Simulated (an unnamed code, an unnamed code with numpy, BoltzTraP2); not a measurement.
# Ba2SeS (invented, alpha-NaFeO2 type): deformation potentials from strained cells, part 2 of 2

What does a small strain do to the gap and valleys of Ba2SeS (invented, alpha-NaFeO2 type)? The cell was relaxed beforehand at this level; its volume lies 1.0 % over that of the starting entry.

unnamed code; DFT PBE, scalar-relativistic, plane waves, PAW.

So far. Step 5 (Strained cell: uniform, -0.5 %): The pressure is 0.60 GPa.

## Step 8: Strained cell: along z, +0.5 %

A stretch along z gives the potentials and stresses for that axis.

The cell differs from the one that the last finished run ended in (a 8.014 → 8.053 Å, b 8.014 → 8.053 Å, c 8.017 → 8.053 Å).

Contents of input.yaml:

```yaml
crystal:
  lattice:
    - [2.3119980054, 1.3348325034, 7.5975125578]
    - [-2.3119980054, 1.3348325034, 7.5975125578]
    - [0.0, -2.669665509, 7.5975124687]
  atoms:
    - { symbol: S, position: [1.0, 0.0, 0.0] }
    - { symbol: Se, position: [0.5, 0.5, 0.5] }
    - { symbol: Ba, position: [0.252753963, 0.252753963, 0.252753963] }
    - { symbol: Ba, position: [0.747246037, 0.747246037, 0.747246037] }
kpoints:
  mp_grid: { grid: [6, 6, 6] }
hamiltonian:
  xc: pbe
scf:
  occupations: { method: gaussian, width: 0.01 }
  n_extra_bands: 8
output:
  forces: true
  stress: true
  eigenvalues: true
  eigenstates:
    kpoints: [[0.0, 0.5, 0.5], [0.5, 0.0, 0.5], [0.5, 0.5, 0.0], [0.0, 0.0, 0.0]]
  write_potential: true
  volumetric_format: npy
relax:
  adjacent_minimum: "off"
  f_tol: 0.002
  max_steps: 30
```

Started as:

```console
> dft run input.yaml --threads 2 --pin off --max-ram 5120MiB --backend cpu --events-out ev --progress --plain --runs-dir out
```

Numbers of over 12 decimals in the logs are rounded to 6 here.

Log:

```text
[...]
Crystal: 4 atoms, lattice volume = 140.681 Å³
Basis set: ecut = 420 eV, 2755 PW (Γ), FFT grids on a1−a2, a2, −a2+a3, exchange–correlation on 64×108×64 points (8 copies of the dense FFT grid, shifted against one another)
Bands: 29, of which v1, the nominal top of the filled ones, is band 21 counted from 1 (20 counted from 0)
Symmetry: 12 space group operations
[...]
--- Relaxed structure (3 steps of the walk, 2 accepted, 0 SCFs on fresh bases) ---
  F+E_penalty+E_count = -18278.63087461 eV   max|allowed force component| = 1.325e-5 eV/Å
  atoms:
    - { symbol: S, position: [1.0, -5.551115123125783e-17, 5.551115123125783e-17] }
    - { symbol: Se, position: [0.5, 0.5, 0.500000] }
    - { symbol: Ba, position: [0.252736, 0.252736, 0.252736] }
    - { symbol: Ba, position: [0.747264, 0.747264, 0.747264] }
[key lines of the parts left out:]
SCF converged after 4 iterations
Free energy (F): -18278.630875 eV
Fermi energy:    6.956807 eV
P = ⅓ Tr σ = -0.1910 GPa (-1.910 kbar)
```

It took 4.8 s on 2 threads of AMD EPYC 9R45, shared host; peak memory 0.54 GiB; 9.2 s of CPU time.

From the run's Fermi level; bands 1 to 21 are filled. Levels at the listed points:

```csv
k1,k2,k3,band 19 (eV),band 20 (eV),band 21 (eV),band 22 (eV),band 23 (eV),band 24 (eV)
0,0.5,0.5,-1.691,-1.262,-1.22,1.041,4.088,4.319
0.5,0,0.5,-1.691,-1.262,-1.22,1.041,4.088,4.319
0.5,0.5,0,-1.691,-1.262,-1.22,1.041,4.088,4.319
0,0,0,-1.103,-1.041,-1.041,2.175,2.667,2.701
```

## Step 9: Strained cell: along z, -0.5 %

The opposite sign, so that central differences cancel the even orders.

The cell differs from the one that the last finished run ended in (a 8.053 → 7.982 Å, b 8.053 → 7.982 Å, c 8.053 → 7.982 Å, α 33.4 → 33.7°, β 33.4 → 33.7°, γ 33.4 → 33.7°).

Changes to input.yaml since step 8:

```diff
@@ -2,5 +2,5 @@
   lattice:
-    - [2.3119980054, 1.3348325034, 7.5975125578]
-    - [-2.3119980054, 1.3348325034, 7.5975125578]
-    - [0.0, -2.669665509, 7.5975124687]
+    - [2.3119980054, 1.3348325034, 7.5219154179]
+    - [-2.3119980054, 1.3348325034, 7.5219154179]
+    - [0.0, -2.669665509, 7.5219153297]
   atoms:
```

Log:

```text
[...]
Crystal: 4 atoms, lattice volume = 139.282 Å³
Basis set: ecut = 420 eV, 2743 PW (Γ), FFT grids on a1−a2, a2, −a2+a3, exchange–correlation on 64×108×64 points (8 copies of the dense FFT grid, shifted against one another)
Bands: 29, of which v1, the nominal top of the filled ones, is band 21 counted from 1 (20 counted from 0)
Symmetry: 12 space group operations
[...]
--- Relaxed structure (3 steps of the walk, 2 accepted, 0 SCFs on fresh bases) ---
  F+E_penalty+E_count = -18278.63087817 eV   max|allowed force component| = 9.630e-5 eV/Å
  atoms:
    - { symbol: S, position: [1.0, 5.551115123125783e-17, 0.0] }
    - { symbol: Se, position: [0.500000, 0.500000, 0.500000] }
    - { symbol: Ba, position: [0.252771, 0.252771, 0.252771] }
    - { symbol: Ba, position: [0.747229, 0.747229, 0.747229] }
[key lines of the parts left out:]
SCF converged after 4 iterations
Free energy (F): -18278.630878 eV
Fermi energy:    7.040144 eV
P = ⅓ Tr σ = 0.1957 GPa (1.957 kbar)
```

Elapsed: 5.1 s, on 2 threads; peak memory 0.55 GiB.

From the run's Fermi level; bands 1 to 21 are filled. Levels at the listed points:

```csv
k1,k2,k3,band 19 (eV),band 20 (eV),band 21 (eV),band 22 (eV),band 23 (eV),band 24 (eV)
0,0.5,0.5,-1.669,-1.236,-1.214,1.039,4.124,4.361
0.5,0,0.5,-1.669,-1.236,-1.214,1.039,4.124,4.361
0.5,0.5,0,-1.669,-1.236,-1.214,1.039,4.124,4.361
0,0,0,-1.074,-1.039,-1.039,2.235,2.69,2.69
```

## Step 10: Deformation potentials

Levels of different cells share no zero. Differences between bands need none; single edges are taken against a deep semicore band.

This step: DFT PBE, scalar-relativistic, plane waves, PAW (unnamed code with numpy post-processing).

This step gave:

```yaml
modulus_for_uniform_scaling_voigt: 38.7 GPa
conduction_volume_potential: 1.615 eV, from the deepest semicore band
valence_volume_potential: 0.138 eV, from the deepest semicore band
longitudinal_constants: 67.1, 67.1, 61.5 GPa, along x, y and z of the run's Cartesian frame, ions relaxed
bulk_modulus: 38.7 GPa
volume_deformation_potential_of_the_gap: 1.477 eV, dE_gap/dlnV
pressure_coefficient_of_the_gap: -38.2 meV/GPa
```

Central differences at +-0.005; hydro per unit volume strain; mean over a degenerate set; potential at the nuclei: smooth potential under a Gaussian of 0.2 Å, mean over atoms; neither reference gives absolute potentials; axial rows are left out, since a level close to the edge can cross it under strain. Deformation, by row:

```csv
strain,band,point,kx (Å⁻¹),ky (Å⁻¹),kz (Å⁻¹),"dE/d(strain), from the electrostatic potential at the nuclei (eV)",the same from the deepest semicore band (eV),lowest branch less the mean (eV),highest branch less the mean (eV)
hydro,conduction,F,0.679,0.392,-0.277,-,1.615,-,-
hydro,valence,Γ,0,0,0,-,0.138,0,0
```

One per cent more volume, by uniform scaling, moves the gap of 2.08 eV by +15 meV.

## Step 11: Outcome

| Property | Result |
| --- | --- |
| modulus for uniform scaling (Voigt) | 38.7 GPa |
| conduction volume potential | 1.615 eV, from the deepest semicore band |
| valence volume potential | 0.138 eV, from the deepest semicore band |
| longitudinal constants | 67.1, 67.1, 61.5 GPa, along x, y and z of the run's Cartesian frame, ions relaxed |
| bulk modulus | 38.7 GPa |
| volume deformation potential of the gap | 1.477 eV, dE_gap/dlnV |
| pressure coefficient of the gap | -38.2 meV/GPa |

The gap changes by 1.48 eV per unit of uniform volume strain, and by -38 meV per GPa of hydrostatic pressure. Uniform shrinking of the cell narrows the gap. Differences between bands need no reference. Shifts of a single edge depend on the reference, and the one used here is not absolute. Spin–orbit coupling is left out, which can shift and split bands of the heavier elements. The structure was built on a prototype and is not known to exist; its stability against other structures was not tested.

[Launcher and loader lines and one remark on files are left out of these logs.]

[Logs are printed without paths, hosts, clocks, repeated set-up lines and the standing remarks that a program may print on its own settings, such as how far it seeks lower states.]

[Hosts, paths, dates, database ids (printed as entryN), source tags and the programs' standing remarks are cut or masked in the printed files.]
